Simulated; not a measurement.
## Changed inputs in constrained RPA: TiO2 (1T sheet)

Aim: hold the target of a cRPA run on TiO2 (1T sheet) and move one thing at a time.

Calculated with an electronic-structure code; constrained RPA on PBEsol, plane waves, PAW.

### Step 1. Starting point

The cell holds 3 atoms: 1 Ti and 2 O. Cell: a = 2.958 Å, b = 2.958 Å, c = 28.557 Å, α = 90.0°, β = 90.0°, γ = 120.0°. Vacuum lies along c.

The structure was relaxed with PBEsol. The structure was generated from a model, not taken from a measurement. The runs that relaxed it are not among those shown. The program's search for lower electronic states was switched off, so nothing shows that the state found is the lowest. The default PAW set here is soft_2. Its files were made with PBE. The Coulomb interaction is cut off across the vacuum.

### Step 2. Base: Ti t2g, bands c1 to c3, 6×6×1 mesh, medium accuracy

Constrained RPA screens the interaction with every transition except those inside the target bands, which a later many-body model would treat itself.

input.yaml reads:

```yaml
crystal:
  lattice:
    - [0.0, 2.09137625, 2.09137625]
    - [2.09137625, -2.09137625, 0.0]
    - [16.48760825, 16.48760825, -16.48760825]
  atoms:
    - { symbol: Ti, position: [0.0, 0.0, 0.3217853089] }
    - { symbol: O, position: [0.3333333333, 0.6666666667, 0.3554250051] }
    - { symbol: O, position: [0.6666666667, 0.3333333333, 0.2881456128] }
  periodic: [true, true, false]
kpoints:
  mp_grid: { grid: [9, 9, 1] }
hamiltonian:
  xc: pbesol
scf:
  occupations: { method: gaussian, width: 0.08 }
  n_extra_bands: 19
  max_iter: 150
  lower_state_search: "off"
output:
  crpa:
    kmesh: [6, 6, 1]
    target_bands: [c1, c3]
    projections: [{ species: Ti, l: d, shell: 3, orbitals: [dxz, dyz, dxy] }]
  local_orbitals:
    kmesh: [12, 12, 1]
    orbitals: [{ species: Ti, l: d, shell: 3, orbitals: [dxz, dyz, dxy] }]
    window: { bands: [c1, c3] }
    seedname: lo
```

Command:

```console
$ dft run input.yaml --threads 8 --pin off --max-ram 14745MiB --backend cpu --events-out ev --progress --plain --runs-dir out
```

Numbers of over 12 decimals in the logs are rounded to 6 here.

Output:

```text
scf.n_extra_bands = 19 over 12 filled bands (N_el = 24.0): the run solves 31 bands
Engine: dft, aarch64-unknown-linux-gnu
Pseudopotentials: kind: paw
Pseudopotential: Ti, paw, valence charge 12, recommended cutoff 420 eV (normal), Ti.paw
Pseudopotential: O, paw, valence charge 6, recommended cutoff 420 eV (normal), O.paw
Functional definition: PBEsol
  exchange = pbesol_x
  correlation = pbesol_c
Crystal: 3 atoms, lattice volume = 216.343 Å³
Basis set: ecut = 420 eV, 4151 PW (Γ)
Bands: 31, of which v1, the nominal top of the filled ones, is band 12 counted from 1 (11 counted from 0)
Symmetry: 12 space group operations
Space group: P-3m1 (ITA 164), of the structure as read, at distance tolerance 6.0e-5 Å
k-points: 12 of 81
Non-local potential: Ti, projectors of the file, l = 0: 3, l = 1: 2, l = 2: 3, l = 3: 1
Non-local potential: O, projectors of the file, l = 0: 2, l = 1: 2, l = 2: 1
PAW form: soft (Blöchl's): semilocal exchange-correlation on the pseudo side does not see the compensation charge
PAW frozen core: Ti, regenerated for the run's functional, and the local potential with it (the file was generated under x = pbe(κ = 0.804, μ = 0.219515), c = pbe(β = 0.066725))
PAW frozen core: O, regenerated for the run's functional, and the local potential with it (the file was generated under x = pbe(κ = 0.804, μ = 0.219515), c = pbe(β = 0.066725))
PAW one-centre angular grid: Ti, 590 points (default); XC on 64 Gauss nodes
PAW one-centre angular grid: O, 110 points (default); XC on 64 Gauss nodes
Initial density: superposition of atomic densities (neutral atoms: chi_scale 0, normalization atom), corrected by the library's trained network
Initial wavefunctions: pseudopotential atomic-orbital guess
Functional: x = pbesol(κ = 0.804, μ = 0.123457), c = pbesol(β = 0.046)
SCF iter   1: F=—  HF=-3599.433055 eV  |F-HF|=—  |Δ(HF+E_count)|=         —  Δρ=7.28e-3  dr2=9.94e-2  ethr=1.77e-3  ⟨swp⟩=9.8  Hψ=2548  notcnv=0  defer=82
preconditioner: auto → none  [insulator: Δε(μ)=2.640 eV  Ē_g=17.056 eV  σ=0.080 eV  W_gap=1.00  n_scr=16 (ndim 8)  ℏωp=10.1 eV  f_vac=0.826  D(μ)=0.00/eV (n_scr^D=0)  ε∞_Penn≈1.4]
SCF iter   2: F=—  HF=-3599.449611 eV  |F-HF|=—  |Δ(HF+E_count)|=   1.66e-2  Δρ=9.19e-3  dr2=1.95e-1  ethr=4.14e-4  ⟨swp⟩=3.4  Hψ=747  notcnv=0  defer=153
SCF iter   3: F=—  HF=-3599.414714 eV  |F-HF|=—  |Δ(HF+E_count)|=   3.49e-2  Δρ=2.28e-3  dr2=9.95e-3  ethr=4.14e-4  ⟨swp⟩=2.8  Hψ=371  notcnv=0  defer=153
SCF iter   4: F=—  HF=-3599.413475 eV  |F-HF|=—  |Δ(HF+E_count)|=   1.24e-3  Δρ=4.67e-4  dr2=3.75e-4  ethr=4.14e-5  ⟨swp⟩=3.4  Hψ=492  notcnv=0  defer=153
SCF iter   5: F=—  HF=-3599.413456 eV  |F-HF|=—  |Δ(HF+E_count)|=   1.90e-5  Δρ=2.37e-4  dr2=1.03e-4  ethr=1.56e-6  ⟨swp⟩=3.2  Hψ=487  notcnv=0  defer=153
[...]
SCF 1 converged in 8 iterations: F = -3599.413444 eV  dr2 = 2.92e-9
[...]
NSCF: frozen V_eff on 22 k-points
NSCF: frozen V_eff on 7 k-points
[...]
cRPA screening: q 1/36
cRPA screening: q 2/36
cRPA screening: q 8/36 (q-point 3)
cRPA screening: q 14/36 (q-point 4)
cRPA screening: q 17/36 (q-point 8)
cRPA screening: q 23/36 (q-point 9)
cRPA screening: q 35/36 (q-point 15)
SCF converged after 8 iterations
Free energy (F): -3599.413444 eV
Harris-Foulkes:  -3599.413444 eV  (|F-HF|=9.60e-10)
Internal energy: -3599.413444 eV  (E = F + TS)
E sigma→0 (E₀):  -3599.413444 eV
Fermi energy:    -6.980776 eV
--- Per-component energies (eV) ---
  E_band       = -597.916907
  E_kinetic    = 622.358038
  E_local      = -44112.098861  (includes V_loc(G=0)·N_el)
  E_nonlocal   = 100.308601
  E_hartree    = 21669.477087
  E_xc         = -243.531101
  E_vxc        = -309.929136  (∫ρ·V_xc dr)
  E_paw        = -1324.356315  (= ΣΔE_a)
  E_vpaw       = -237.517342  (= ΣTr[D̂ρ^β])
  E_aug_tail   = 0.005116  (compensation charges beyond the density's cutoff)
  E_ewald      = 19688.214032
  E_core_change = 0.209960  (= ΣΔE_core)
  E_smearing   = -0.000000  (= −TS)
  E_closure    = 0.000000  (closes the sum)
  Σ components = -3599.413444   (vs F -3599.413444, Δ=0.00e0)
--- Band table (eV; the first three rows and the last of 12) ---
  k-point 0: bands = [... 8 lower, -12.0775, -9.0475, -8.5116, -8.5116, -5.5690, -5.5690, -3.7659, -1.1845 (-1.1845°), ... 15 higher]
  k-point 1: bands = [... 8 lower, -11.9453, -9.1593, -8.7835, -8.7589, -5.4062, -5.2732, -3.8154, -1.6096 (-1.6096°), ... 15 higher]
  k-point 2: bands = [... 8 lower, -11.5183, -10.2719, -9.2636, -8.4145, -5.2051, -4.7632, -3.9861, -2.1302, ... 15 higher]
  k-point 11: bands = [... 8 lower, -11.1872, -9.8375, -9.8375, -9.4377, -5.3324, -4.2192, -4.2192, -1.7609, ... 15 higher]
  ° read free of the cell's end (the report's vacuum.weakly_bound_levels)
  °? not known for the slab's own: over its row's bound_up_to_ev there, or no deeper under its free states than its continued_xc_part_ev in size
--- cRPA (band scheme, projected local orbitals): target bands 13..15 (1-based), 3 Wannier function(s), 6×6×1 mesh, 30 bands' worth read of 35 solved, ecut_chi 136.0 eV, v(q+G=0) probe_charge, pair densities all_electron ---
  bands read: the sum over 30 bands ends inside a degenerate multiplet in 2 slots, whose members it reads at an even weight; the widest, k=14: bands 30 to 31 (counted from 1) at 1/2 each
  χ-basis size per q: N_G = 763..798
  window electrons = 0.0000, filled by tetrahedron_uncorrected; constrained ε̄⁻¹(q = 0, 0) head = 0.669755; min gauge Gram eig = 0.6279
  Kanamori averages over each shell's own Wannier functions (sites counted from 0, functions from 1):
    Site 0, 3D, 3 of 5 d orbitals (Wannier functions 1, 2, 3; wannier90's mr 2, 3, 5):
      screened: U = 4.4501 eV, U' = 3.6043 eV, J = 0.4125 eV
      screened, to within: U = 1.1e-2 eV, U' = 1.1e-2 eV, J = 6.1e-4 eV
      bare: V = 15.7057 eV, V' = 14.5456 eV, J = 0.5504 eV
  Hermiticity witness max|P − P†| over intra, direct and exchange elements: 1.78e-15 eV (screened), 4.10e-17 eV (bare)
  Reality witness max|Im| over intra, direct and exchange elements: 7.57e-17 eV (screened), 4.86e-17 eV (bare)
```

Wall time 24 s (8 threads of Arm Neoverse V2, shared host); peak memory 1.9 GiB; 2.8 min of CPU time.

In the SCF lines HF is the Harris–Foulkes energy and dr2 the Hartree energy of the density residual, in eV; the loop may stop once dr2 is under the threshold and the program's other checks hold. Hψ counts applications of the Hamiltonian.

Numbers from this step:

```
U                                                 : 4.450 eV
U prime (inter-orbital)                           : 3.604 eV
J                                                 : 0.4125 eV
bare V                                            : 15.71 eV
bare J                                            : 0.5504 eV
stated bound on U                                 : 0.01008 eV
U over bare V                                     : 0.2833
electrons in the window                           : 0
head of the constrained inverse dielectric matrix : 0.6698
least eigenvalue of the projection's overlap      : 0.6279
target functions                                  : 3
bands in the sums                                 : 30
r.m.s. miss of the model bands                    : 1.35e-4 eV
width of the target bands                         : 1.803 eV
weight of the projected orbitals in the window    : 0.8326
```

On the Ti t2g shell, screening brings the on-site interaction from 15.7 eV down to U = 4.45 eV.

### Step 3. Changed: 9×9×1 mesh

Edit input.yaml of step 2 so:

```diff
@@ -21,9 +21,4 @@
   crpa:
-    kmesh: [6, 6, 1]
+    kmesh: [9, 9, 1]
     target_bands: [c1, c3]
     projections: [{ species: Ti, l: d, shell: 3, orbitals: [dxz, dyz, dxy] }]
-  local_orbitals:
-    kmesh: [12, 12, 1]
-    orbitals: [{ species: Ti, l: d, shell: 3, orbitals: [dxz, dyz, dxy] }]
-    window: { bands: [c1, c3] }
-    seedname: lo
```

Output:

```text
[...]
Crystal: 3 atoms, lattice volume = 216.343 Å³
Basis set: ecut = 420 eV, 4151 PW (Γ)
Bands: 31, of which v1, the nominal top of the filled ones, is band 12 counted from 1 (11 counted from 0)
Symmetry: 12 space group operations
[...]
k-points: 12 of 81
[...]
SCF iter   1: F=—  HF=-3599.433055 eV  |F-HF|=—  |Δ(HF+E_count)|=         —  Δρ=7.28e-3  dr2=9.94e-2  ethr=1.77e-3  ⟨swp⟩=9.8  Hψ=2548  notcnv=0  defer=82
[...]
SCF iter   8: F=-3599.413444 eV  HF=-3599.413444 eV  |F-HF|=9.60e-10  |Δ(HF+E_count)|=   1.18e-7  Δρ=1.48e-6  dr2=2.92e-9  ethr=4.17e-10  ⟨swp⟩=20.8  Hψ=3612  notcnv=0
SCF 1 converged in 8 iterations: F = -3599.413444 eV  dr2 = 2.92e-9
[...]
NSCF: frozen V_eff on 12 k-points
[...]
cRPA screening: q 1/81
cRPA screening: q 2/81
cRPA screening: q 8/81 (q-point 3)
cRPA screening: q 14/81 (q-point 4)
cRPA screening: q 20/81 (q-point 5)
[...]
Internal energy: -3599.413444 eV  (E = F + TS)
E sigma→0 (E₀):  -3599.413444 eV
Fermi energy:    -6.980776 eV
[...]
--- Band table (eV; the first three rows and the last of 12) ---
  k-point 0: bands = [... 8 lower, -12.0775, -9.0475, -8.5116, -8.5116, -5.5690, -5.5690, -3.7659, -1.1845 (-1.1845°), ... 15 higher]
  k-point 1: bands = [... 8 lower, -11.9453, -9.1593, -8.7835, -8.7589, -5.4062, -5.2732, -3.8154, -1.6096 (-1.6096°), ... 15 higher]
  k-point 2: bands = [... 8 lower, -11.5183, -10.2719, -9.2636, -8.4145, -5.2051, -4.7632, -3.9861, -2.1302, ... 15 higher]
  k-point 11: bands = [... 8 lower, -11.1872, -9.8375, -9.8375, -9.4377, -5.3324, -4.2192, -4.2192, -1.7609, ... 15 higher]
  ° read free of the cell's end (the report's vacuum.weakly_bound_levels)
[...]
χ-basis size per q: N_G = 759..792
[...]
Site 0, 3D, 3 of 5 d orbitals (Wannier functions 1, 2, 3; wannier90's mr 2, 3, 5):
      screened: U = 4.4537 eV, U' = 3.6083 eV, J = 0.4123 eV
      screened, to within: U = 1.1e-2 eV, U' = 1.1e-2 eV, J = 5.8e-4 eV
      bare: V = 15.6890 eV, V' = 14.5292 eV, J = 0.5502 eV
[...]
[key lines of the parts left out:]
SCF converged after 8 iterations
Free energy (F): -3599.413444 eV
```

It took 62 s on 8 threads; peak memory 2.1 GiB; 7.6 min of CPU time.

This step gave:

```yaml
u: 4.454 eV
u_prime_inter_orbital: 3.608 eV
j: 0.4123 eV
bare_v: 15.69 eV
bare_j: 0.5502 eV
stated_bound_on_u: 0.01005 eV
u_over_bare_v: 0.2839
electrons_in_the_window: 0
head_of_the_constrained_inverse_dielectric_matrix: 0.6875
least_eigenvalue_of_the_projection_s_overlap: 0.6300
target_functions: 3
bands_in_the_sums: 30
width_of_the_target_bands: 1.803 eV
weight_of_the_projected_orbitals_in_the_window: 0.8326
```

On the Ti t2g shell, screening brings the on-site interaction from 15.7 eV down to U = 4.45 eV.

### Step 4. Changed: accuracy low

Edit input.yaml of step 3 so:

```diff
@@ -21,4 +21,5 @@
   crpa:
-    kmesh: [9, 9, 1]
+    kmesh: [6, 6, 1]
     target_bands: [c1, c3]
     projections: [{ species: Ti, l: d, shell: 3, orbitals: [dxz, dyz, dxy] }]
+    accuracy: low
```

Output:

```text
[...]
Crystal: 3 atoms, lattice volume = 216.343 Å³
Basis set: ecut = 420 eV, 4151 PW (Γ)
Bands: 31, of which v1, the nominal top of the filled ones, is band 12 counted from 1 (11 counted from 0)
Symmetry: 12 space group operations
[...]
k-points: 12 of 81
[...]
° read free of the cell's end (the report's vacuum.weakly_bound_levels)
[...]
χ-basis size per q: N_G = 763..798
[...]
Site 0, 3D, 3 of 5 d orbitals (Wannier functions 1, 2, 3; wannier90's mr 2, 3, 5):
      screened: U = 4.4043 eV, U' = 3.5647 eV, J = 0.4092 eV
      screened, to within: U = 1.4e-1 eV, U' = 1.4e-1 eV, J = 1.1e-2 eV
      bare: V = 15.7057 eV, V' = 14.5456 eV, J = 0.5504 eV
[...]
[key lines of the parts left out:]
SCF converged after 8 iterations
Free energy (F): -3599.413444 eV
Fermi energy:    -6.980776 eV
```

It took 15 s on 8 threads; peak memory 1.9 GiB; 1.7 min of CPU time.

This step gave:

```yaml
u: 4.404 eV
u_prime_inter_orbital: 3.565 eV
j: 0.4092 eV
bare_v: 15.71 eV
bare_j: 0.5504 eV
stated_bound_on_u: 0.1321 eV
u_over_bare_v: 0.2804
electrons_in_the_window: 0
head_of_the_constrained_inverse_dielectric_matrix: 0.6698
least_eigenvalue_of_the_projection_s_overlap: 0.6279
target_functions: 3
bands_in_the_sums: 30
width_of_the_target_bands: 1.803 eV
weight_of_the_projected_orbitals_in_the_window: 0.8326
```

On the Ti t2g shell, screening brings the on-site interaction from 15.7 eV down to U = 4.40 eV.

### Step 5. Changed: smooth pair densities

Edit input.yaml of step 4 so:

```diff
@@ -24,2 +24,2 @@
     projections: [{ species: Ti, l: d, shell: 3, orbitals: [dxz, dyz, dxy] }]
-    accuracy: low
+    pair_densities: pseudo
```

Output:

```text
[...]
Crystal: 3 atoms, lattice volume = 216.343 Å³
Basis set: ecut = 420 eV, 4151 PW (Γ)
Bands: 31, of which v1, the nominal top of the filled ones, is band 12 counted from 1 (11 counted from 0)
Symmetry: 12 space group operations
[...]
k-points: 12 of 81
[...]
° read free of the cell's end (the report's vacuum.weakly_bound_levels)
[...]
χ-basis size per q: N_G = 763..798
[...]
Site 0, 3D, 3 of 5 d orbitals (Wannier functions 1, 2, 3; wannier90's mr 2, 3, 5):
      screened: U = 4.4635 eV, U' = 3.6004 eV, J = 0.4210 eV
      screened, to within: U = 1.2e-2 eV, U' = 1.2e-2 eV, J = 3.1e-4 eV
      screened, sum over states alone: U = 4.7630 eV, U' = 3.7445 eV, J = 0.5025 eV
      bare: V = 15.7057 eV, V' = 14.5456 eV, J = 0.5504 eV
[...]
[key lines of the parts left out:]
SCF converged after 8 iterations
Free energy (F): -3599.413444 eV
Fermi energy:    -6.980776 eV
```

Run time: 21 s. Hardware: 8 threads; peak memory 1.9 GiB.

Numbers from this step:

| Item | Value |
| --- | --- |
| U | 4.463 eV |
| U prime (inter-orbital) | 3.600 eV |
| J | 0.4210 eV |
| bare V | 15.71 eV |
| bare J | 0.5504 eV |
| stated bound on U | 0.01139 eV |
| U over bare V | 0.2842 |
| electrons in the window | 0 |
| head of the constrained inverse dielectric matrix | 0.6698 |
| least eigenvalue of the projection's overlap | 0.6279 |
| target functions | 3 |
| bands in the sums | 30 |
| width of the target bands | 1.803 eV |
| weight of the projected orbitals in the window | 0.8326 |

On the Ti t2g shell, screening brings the on-site interaction from 15.7 eV down to U = 4.46 eV.

(Part 1 of 2 ends here.)

[Paths, hosts, dates, memory and timing lines, banners, echoed tables and standing remarks are left out of the program output.]

[Logs are printed without paths, hosts, clocks, repeated set-up lines and the standing remarks that a program may print on its own settings, such as how far it seeks lower states.]

[Runs of the session that timed out or met a known fault of the program may be left out.]

[Hosts, paths, dates, database ids (printed as entryN), source tags and the programs' standing remarks are cut or masked in the printed files.]
